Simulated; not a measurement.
# Stack of 1T-CdCl2 under In2S2, shifted by two thirds of the diagonal in a perpendicular field, part 2 of 2

Wanted: the out-of-plane response of the stack of 1T-CdCl2 under In2S2, shifted by two thirds of the diagonal. A positive field points along +c.

Plane-wave DFT, PBE-D3(BJ), built-in PAW.

So far. Step 2 (Relaxation): The lattice constant a goes from 3.905 to 3.869 Å.

## 3. Atoms held, field 0, start network

A sawtooth potential applies the field, turning back in the middle of the vacuum. With the dipole correction the typed value is the field outside the slab. The induced dipole is small, so the SCF threshold is tight.

The cell differs from the one that the last finished run ended in (c 50.751 → 29.011 Å).

File input.yaml:

```yaml
crystal:
  lattice:
    - [3.8691551134, 0.0, 0.0]
    - [-1.9345775567, 3.3507866194, 0.0]
    - [0.0, 0.0, 29.0108460804]
  atoms:
    - { symbol: Cl, position: [0.6666666667, 0.3333333333, 0.3102288012] }
    - { symbol: Cd, position: [0.0, 0.0, 0.3600293008] }
    - { symbol: Cl, position: [0.3333333333, 0.6666666667, 0.4094468152] }
    - { symbol: S, position: [0.0, 0.0, 0.511063456] }
    - { symbol: In, position: [0.6666666667, 0.3333333333, 0.5520985312] }
    - { symbol: In, position: [0.6666666667, 0.3333333333, 0.6485095031] }
    - { symbol: S, position: [0.0, 0.0, 0.6897711988] }
kpoints:
  mp_grid: { grid: [12, 12, 1] }
  band_path:
    path: [[0, 0, 0], [0.5, 0, 0], [0.33333333, 0.33333333, 0], [0, 0, 0]]
    npoints: 16
hamiltonian:
  xc: pbe
  dispersion: d3bj
scf:
  occupations: { method: fermi_dirac, width: 0.02585 }
  convergence: { dr2_threshold: 1.0e-10 }
efield:
  axis: 3
  dipole_correction: true
  ramp_position: 0.97
  ramp_width: 0.06
  amplitude: 0
output:
  dos: { projected: true, e_range: [-6, 5] }
  write_potential: true
  write_density: true
  volumetric_format: npy
  elf: true
```

On the command line:

```bash
$ dft run input.yaml --threads 2 --pin off --max-ram 3072MiB --backend cpu --events-out ev --progress --plain --runs-dir out
```

Numbers of over 12 decimals in the logs are rounded to 6 here.

The program printed:

```text
[...]
Crystal: 7 atoms, lattice volume = 376.117 Å³
Basis set: ecut = 420 eV, 7417 PW (Γ)
Bands: 44, of which v1, the nominal top of the filled ones, is band 36 counted from 1 (35 counted from 0)
Symmetry: 6 space group operations
[...]
k-points: 19 of 144 (time reversal used)
[...]
SCF iter   1: F=—  HF=-23420.239397 eV  |F-HF|=—  |Δ(HF+E_count)|=         —  Δρ=1.11e-3  dr2=2.48e-2  ethr=1.77e-3  p=0.007 e·Å  D=3.35e-3 V/Å  ΔV_dip=-0.10 eV  dr2_dipole=1.65e-3  V_vac-E_F(+/−)=5.47/5.57 eV  ⟨swp⟩=12.5  Hψ=4480  notcnv=0  defer=7
efield: sawtooth ramp at fractional position 0.9700 (set: `efield.ramp_position`, or a place that a band, a saddle search or an elastic batch's reference lends), width 0.0600; the density the first Hamiltonian is built on has a dipole p = 0.007 e·Å; the dipole correction subtracts the counter field D = 3.35e-3 V/Å, which shifts the + side's vacuum level by -0.10 eV against the − side's; the planar-averaged density in the ramp window peaks in size at 4.5e-6 e/Å³
[...]
SCF iter   2: F=—  HF=-23420.241302 eV  |F-HF|=—  |Δ(HF+E_count)|=   1.91e-3  Δρ=8.16e-4  dr2=1.93e-2  ethr=3.44e-5  p=0.022 e·Å  D=1.08e-2 V/Å  ΔV_dip=-0.31 eV  dr2_dipole=6.37e-3  V_vac-E_F(+/−)=5.29/5.61 eV  ⟨swp⟩=3.1  Hψ=1585  notcnv=0  defer=46
[...]
SCF iter  11: F=-23420.238890 eV  HF=-23420.238890 eV  |F-HF|=6.91e-11  |Δ(HF+E_count)|=  2.26e-10  Δρ=8.24e-8  dr2=2.95e-11  ethr=1.00e-12  p=-0.002 e·Å  D=-1.00e-3 V/Å  ΔV_dip=0.03 eV  dr2_dipole=1.18e-13  V_vac-E_F(+/−)=5.45/5.42 eV  ⟨swp⟩=14.4  Hψ=2603  notcnv=0
SCF 1 converged in 11 iterations: F = -23420.238890 eV  dr2 = 2.95e-11
[...]
NSCF: frozen V_eff on 49 k-points
efield: sawtooth ramp at fractional position 0.9700 (kept from the solve that this one continues, or follows in the run), width 0.0600; the density the first Hamiltonian is built on has a dipole p = -0.002 e·Å; the dipole correction subtracts the counter field D = -1.00e-3 V/Å, which shifts the + side's vacuum level by +0.03 eV against the − side's; the planar-averaged density in the ramp window peaks in size at 1.5e-7 e/Å³
[...]
SCF converged after 11 iterations
Free energy (F): -23420.238890 eV
[...]
Internal energy: -23420.238890 eV  (E = F + TS)
E sigma→0 (E₀):  -23420.238890 eV
Fermi energy:    0.300268 eV
Dipole field:    D = -0.001003 V/Å  (p = -0.002085 e·Å, saw-weighted, corrected)
Work function:   Φ+ = 5.4498 eV   Φ− = 5.4207 eV
Levels:          The Fermi level and band energies are counted from a zero that moves with the ramp; work functions are not
[...]
--- Band table (eV; the first three rows and the last of 19) ---
  k-point 0: bands = [... 32 lower, -1.3933, -1.3179, -1.3179, -0.7140, 1.1546, 1.8755, 2.6523, 3.9928, ... 4 higher]
  k-point 1: bands = [... 32 lower, -1.6520, -1.4719, -1.3897, -0.6675, 1.4704, 2.0317, 2.9853, 4.2227, ... 4 higher]
  k-point 2: bands = [... 32 lower, -2.1301, -1.6751, -1.5752, -0.6315, 2.0231, 2.3544, 3.3174, 4.1221, ... 4 higher]
  k-point 18: bands = [... 32 lower, -2.5660, -2.4533, -2.0484, -1.5531, 2.0721, 2.8742, 3.0495, 3.6056, ... 4 higher]
```

The job ended after 37 s (2 threads of Intel Xeon at 2.70GHz, shared host; peak memory 0.92 GiB).

This step gave:

```
gap on the k-mesh                  : 1.786 eV
dipole along the normal            : -0.002085 e·Å
gap along the path                 : 1.784 eV
smallest direct gap along the path : 1.869 eV
step between the vacuum levels     : 0.02910 eV
ionisation energy, upper face      : 6.379 eV
electron affinity, upper face      : 4.595 eV
ionisation energy, lower face      : 6.350 eV
gap, the smaller of path and mesh  : 1.784 eV
```

Running mean over a fixed 2.8 Å (it still follows the layers) of the planar mean; the ramp of the sawtooth is left out. Table of electron's electrostatic potential energy less the Fermi level by z:

```csv
z (Å),electron's electrostatic potential energy less the Fermi level (eV)
4,5.42
5,5.42
6,5.40
7,4.93
8,1.67
9,-1.81
10,-4.41
11,-4.33
12,-1.47
13,1.04
14,0.0827
15,-4.33
16,-5.02
17,-2.83
18,-3.01
19,-5.34
20,-3.56
21,1.24
22,4.79
23,5.42
24,5.45
25,5.45
```

The density of states has structure finer than the step of the table below, so its rows give means over 0.25 eV, whole bins alone (the curve runs from -6 to 2.85 eV). Peaks (eV: height): -5.720: 15.3, -3.850: 12.4, -3.020: 13.0, -2.880: 14.0, -2.750: 20.2, -2.580: 16.0, -2.440: 18.8.

Density of states against energy, zero at the Fermi level of the run, which the smearing sets inside the gap; means over each step:

```csv
energy (eV),density of states (states/eV a cell)
-5.75,6.31
-5.50,4.14
-5.25,2.59
-5.00,2.38
-4.75,3.38
-4.50,2.64
-4.25,3.77
-4.00,6.05
-3.75,6.47
-3.50,7.27
-3.25,5.51
-3.00,9.27
-2.75,11.3
-2.50,10.3
-2.25,3.62
-2.00,2.00
-1.75,3.54
-1.50,1.71
-1.25,1.49
-1.00,2.73
-0.75,0
-0.50,0
-0.25,0
0.00,0
0.25,0
0.50,0
0.75,0.00122
1.00,0.122
1.25,0.225
1.50,1.01
1.75,3.13
2.00,4.89
2.25,5.78
2.50,5.66
```

Projected DOS per atom over height of the atomic layer and energy from the Fermi level. Layers: Cl Cd Cl S In In S from below.

Ten even steps from '_' (0.00 states/eV) to '@' (2.85 states/eV), each cell a mean:
```
..++..__....__
..==..::----::
______::----::
______________
______________
______________
______________
______________
______________
______::____::
______........
______--....--
______++____++
##__##%%....%%
@@__##++....++
++__++--....--
##__##::....::
++__++..____..
--__==________
::__::________
::::--..____..
::::--........
```
Columns: height of the atomic layer (Å) from 9 to 20.0 (not evenly spaced); rows upwards: energy from the Fermi level (eV) from -5.96 to 2.77.

Electronic bands along the path, in eV, zero at the Fermi level of the run, which the smearing sets inside the gap:

```csv
point,band 33,band 34,band 35,band 36,band 37,band 38,band 39,band 40
Γ,-1.69,-1.62,-1.62,-1.01,0.85,1.58,2.35,3.69
halfway,-2.58,-2.23,-2.11,-0.99,2.04,2.26,2.42,4.21
M,-2.63,-2.53,-2.51,-1.75,1.45,1.81,2.22,3.51
halfway,-2.90,-2.74,-2.38,-1.75,1.79,2.28,2.54,3.73
K,-2.87,-2.75,-2.35,-1.85,1.77,2.57,2.75,3.31
halfway,-2.72,-2.58,-2.44,-1.04,2.33,2.47,2.65,3.92
Γ,-1.69,-1.62,-1.62,-1.01,0.85,1.58,2.35,3.69
```

Electrostatic potential energy in the ca plane at fractional y = 0.333, with atoms of Cl and In within 0.2 Å of it. With pseudopotentials it is smooth inside the atoms' cores, unlike the true potential.

Values in eV, 6 rows by 16 columns, each cell a mean:
```
  6   6   5  -7  -5   2   3   5   5   1 -16 -11  -1 -19  -6   4
  6   6   4 -33 -26   3   4   5   5  -2 -37 -29  -9 -41 -21   3
  6   6   4 -28 -21   3   4   5   5  -1 -34 -26  -7 -38 -18   3
  6   6   5   0  -1   1   3   5   5   2  -7  -5   1  -9  -2   4
  6   6   6   4   1  -3   0   4   5   1   1   2   3   2   0   3
  6   6   5   4   1  -3   1   4   5   1   0   2   3   1   0   3
```
Columns run along c (16.0 Å, from fractional 0.18 to 0.74 of the cell; values clipped at the 3rd and 97th percentile), rows up along a (3.9 Å). Atoms in or near the plane, at fractional coordinates: Cl at (0.31, 0.67), In at (0.55, 0.67), In at (0.65, 0.67).

Valence density in the ca plane at fractional y = 0.333, with atoms of Cl and In within 0.2 Å of it. It is the smooth field of the valence electrons, not physical close to the nuclei.

Ten steps, logarithmic in the rise over the least value, from '0' (0 e/Å³) to '9' (11 e/Å³), each cell a mean:
```
00000000233332111111000001223332211233322110
00000001355543110000000001135775322467642100
00000002464553100000000000247997433589863100
00000002464553100000000000247997433689963100
00000002456553100000000001136775322467742100
00000001234432111111000001123443211234332110
00000000012221222222100011222221111112222210
00000000000112222332110012222110000011222221
00000000000112222332110012222110000011223221
00000000011112222222100012222211100112222211
```
Columns run along c (16.0 Å, from fractional 0.18 to 0.74 of the cell), rows up along a (3.9 Å). Atoms in or near the plane, at fractional coordinates: Cl at (0.31, 0.67), In at (0.55, 0.67), In at (0.65, 0.67).

ELF in the ca plane at fractional y = 0.333, with atoms of Cl and In within 0.2 Å of it. It is the smooth field of the valence electrons, not physical close to the nuclei.

Ten even steps from '0' (0.00) to '9' (0.89), each cell a mean:
```
00000135789862101233200023432222354322224432
00000258999996200000000001222112354321222110
00001369995698400000000000121001354200022100
00001369985698410000000000121001354200022100
00000258999997200000000001122112354321121100
00000136899973101233100013322222355322223321
00000012455421112466410146664222233222356664
00000000000011112577620157776421000112577776
00000000000011112578620167776421000012577876
00000001344311112466410146764322222222356765
```
Columns run along c (16.0 Å, from fractional 0.18 to 0.74 of the cell), rows up along a (3.9 Å). Atoms in or near the plane, at fractional coordinates: Cl at (0.31, 0.67), In at (0.55, 0.67), In at (0.65, 0.67).

The gap is 1.78 eV, with the valence edge 6.38 eV and the conduction edge 4.60 eV under the upper vacuum level.

## 4. Single point, field 0.1 V/Å

input.yaml, as its differences from that of step 3:

```diff
@@ -27,7 +27,6 @@
   dipole_correction: true
-  ramp_position: 0.97
-  ramp_width: 0.06
-  amplitude: 0
+  ramp_position: 0.9569
+  ramp_width: 0.0872
+  amplitude: 0.1
 output:
-  dos: { projected: true, e_range: [-6, 5] }
   write_potential: true
@@ -35,2 +34 @@
   volumetric_format: npy
-  elf: true
```

The program printed:

```text
[...]
Crystal: 7 atoms, lattice volume = 376.117 Å³
Basis set: ecut = 420 eV, 7417 PW (Γ)
Bands: 44, of which v1, the nominal top of the filled ones, is band 36 counted from 1 (35 counted from 0)
Symmetry: 6 space group operations
[...]
k-points: 19 of 144 (time reversal used)
[...]
k-point 0: bands = [... 32 lower, -1.3278, -1.2249, -1.2249, -0.6386, 1.2063, 1.8227, 2.7296, 3.9088, ... 4 higher]
  k-point 1: bands = [... 32 lower, -1.5668, -1.4054, -1.2978, -0.5915, 1.5162, 1.9838, 3.0638, 4.1370, ... 4 higher]
  k-point 2: bands = [... 32 lower, -2.0726, -1.6068, -1.4857, -0.5545, 2.0637, 2.3121, 3.3961, 4.2012, ... 4 higher]
  k-point 18: bands = [... 32 lower, -2.6333, -2.3778, -1.9671, -1.4747, 2.1514, 2.9531, 2.9718, 3.6814, ... 4 higher]
[key lines of the parts left out:]
SCF converged after 14 iterations
Free energy (F): -23420.242539 eV
Fermi energy:    0.364646 eV
Dipole field:    D = 0.036118 V/Å  (p = 0.075074 e·Å, saw-weighted, corrected)
```

Elapsed: 38 s, on 2 threads; peak memory 0.8 GiB.

The dipole is 0.0751 e·Å, 0.0772 e·Å from its value without field, and the gap 1.758 eV.

## 5. Single point, field -0.1 V/Å

input.yaml, as its differences from that of step 4:

```diff
@@ -29,3 +29,3 @@
   ramp_width: 0.0872
-  amplitude: 0.1
+  amplitude: -0.1
 output:
```

The program printed:

```text
[...]
Crystal: 7 atoms, lattice volume = 376.117 Å³
Basis set: ecut = 420 eV, 7417 PW (Γ)
Bands: 44, of which v1, the nominal top of the filled ones, is band 36 counted from 1 (35 counted from 0)
Symmetry: 6 space group operations
[...]
k-points: 19 of 144 (time reversal used)
[...]
k-point 0: bands = [... 32 lower, -1.4665, -1.4050, -1.4050, -0.7905, 1.0930, 1.9352, 2.5753, 4.0752, ... 4 higher]
  k-point 1: bands = [... 32 lower, -1.7274, -1.5459, -1.4758, -0.7443, 1.4104, 2.0914, 2.9064, 4.3054, ... 4 higher]
  k-point 2: bands = [... 32 lower, -2.1783, -1.7505, -1.6591, -0.7090, 1.9592, 2.4174, 3.2381, 4.0407, ... 4 higher]
  k-point 18: bands = [... 32 lower, -2.4971, -2.4843, -2.1274, -1.6321, 1.9917, 2.7942, 3.1243, 3.5313, ... 4 higher]
[key lines of the parts left out:]
SCF converged after 14 iterations
Free energy (F): -23420.242954 eV
Fermi energy:    0.230650 eV
Dipole field:    D = -0.038108 V/Å  (p = -0.079209 e·Å, saw-weighted, corrected)
```

The job ended after 38 s (2 threads; peak memory 0.81 GiB; 75 s of CPU time).

The dipole is -0.0792 e·Å, -0.0771 e·Å from its value without field, and the gap 1.800 eV.

## 6. Response, atoms held

This step: plane-wave DFT, PBE-D3(BJ), built-in PAW; response to a field along the normal, atoms held.

The dipoles give the slope, and the difference of two potentials shows where the field is screened.

Numbers from this step:

* equivalent conductor thickness p/(ε₀AE): 10.77 Å
* distance between the outer atoms: 11.01 Å

Dipole of the cell against applied field:

```csv
applied field (V/Å),dipole of the cell (e·Å)
-0.1000,-0.0792
0.0000,-0.00208
0.1000,0.0751
```

Local field over the applied field, running mean. From the potentials at -0.1 and 0.1 V/Å; running mean over 2.8 Å. Local field over applied field against z:

```csv
z (Å),local field over applied field
4.5,1.000
5.0,0.998
5.5,0.994
6.0,0.981
6.5,0.945
7.0,0.862
7.5,0.735
8.0,0.590
8.5,0.448
9.0,0.329
9.5,0.245
10.0,0.201
10.5,0.190
11.0,0.205
11.5,0.250
12.0,0.313
12.5,0.372
13.0,0.398
13.5,0.390
14.0,0.344
14.5,0.258
15.0,0.168
15.5,0.109
16.0,0.0812
16.5,0.0762
17.0,0.0921
17.5,0.101
18.0,0.0853
18.5,0.0752
19.0,0.0875
19.5,0.126
20.0,0.210
20.5,0.346
21.0,0.508
21.5,0.669
22.0,0.814
22.5,0.916
23.0,0.968
23.5,0.989
24.0,0.996
24.5,0.999
```

The induced electron density oscillates, so the rows of the table below give means over windows of 2.9 Å about each position, cut where the curve ends. Its maxima inside the range that stand out by 2 % of the span (Å: e/Å³ per V/Å): 8.1: 0.00346, 11.0: 7.5e-4, 14.1: 0.00290, 17.0: 8.9e-4, 18.7: 0.00110. Its minima: 9.9: -8.0e-4, 12.6: -0.00265, 16.1: -0.00106, 17.8: -9.0e-4, 20.9: -0.00358.

Electrons, planar mean, per unit field. The induced electron density by z; means over each step:

z (Å), induced electron density (e/Å³ per V/Å) and a bar from the least value:
```
     5.51    0.00008 ###############
     8.41    0.00146 ##############################
    11.31   -0.00057 #######
    14.21    0.00088 ########################
    17.11   -0.00017 ############
    20.01   -0.00123 
    22.91   -0.00044 #########
```

The smaller of the gaps on the path and on the k-mesh, counted as 0 under 0.03 eV. Table of gap by applied field:

```csv
applied field (V/Å),gap (eV)
-0.1000,1.80
0.0000,1.78
0.1000,1.76
```

By hand: between -0.1 and 0.1 V/Å the dipole changes by 0.1543 e·Å, a slope of 0.7714 e·Å²/V. A perfect conductor of thickness t has p = ε₀AEt, so t = 180.95 × 0.7714 / 12.965 = 10.77 Å (e/ε₀ = 180.95 V·Å, A in Å²).

The induced dipole is that of a conductor 10.77 Å thick.

## 7. Outcome

| Quantity | Value |
| --- | --- |
| gap without field | 1.78 eV |
| ionisation energy, upper face | 6.38 eV |
| electron affinity, upper face | 4.60 eV |
| step between the vacuum levels | 0.0291 eV |
| equivalent conductor thickness, atoms held | 10.8 Å |

In words: The induced dipole equals that of a perfect conductor 10.77 Å thick, while the outer atoms lie 11.01 Å apart; an out-of-plane ε follows only once a thickness t is chosen, by 1 − 1/ε = 10.77 Å / t. The two faces differ: the vacuum level above lies 0.03 eV higher than the one below. The gap goes from 1.78 eV to 1.80 eV at -0.1 V/Å. Semilocal functionals give gaps that are too small, and excitons are not included. Spin-orbit coupling is left out, which matters for the bands of elements this heavy.

[Logs are printed without paths, hosts, clocks, repeated set-up lines and the standing remarks that a program may print on its own settings, such as how far it seeks lower states.]

[Hosts, paths, dates, database ids (printed as entryN), source tags and the programs' standing remarks are cut or masked in the printed files.]

[Maps of the electrostatic potential energy from the program leave out the sawtooth potential of an applied field or a dipole correction, so their vacuum need not be flat; planar profiles and work functions include it.]

[The density of states shown here was stored with 400 of the rows of the run's finer table, so its peaks can read low, often by over a quarter, or be missed, and its means over a window can be off by a tenth or more.]
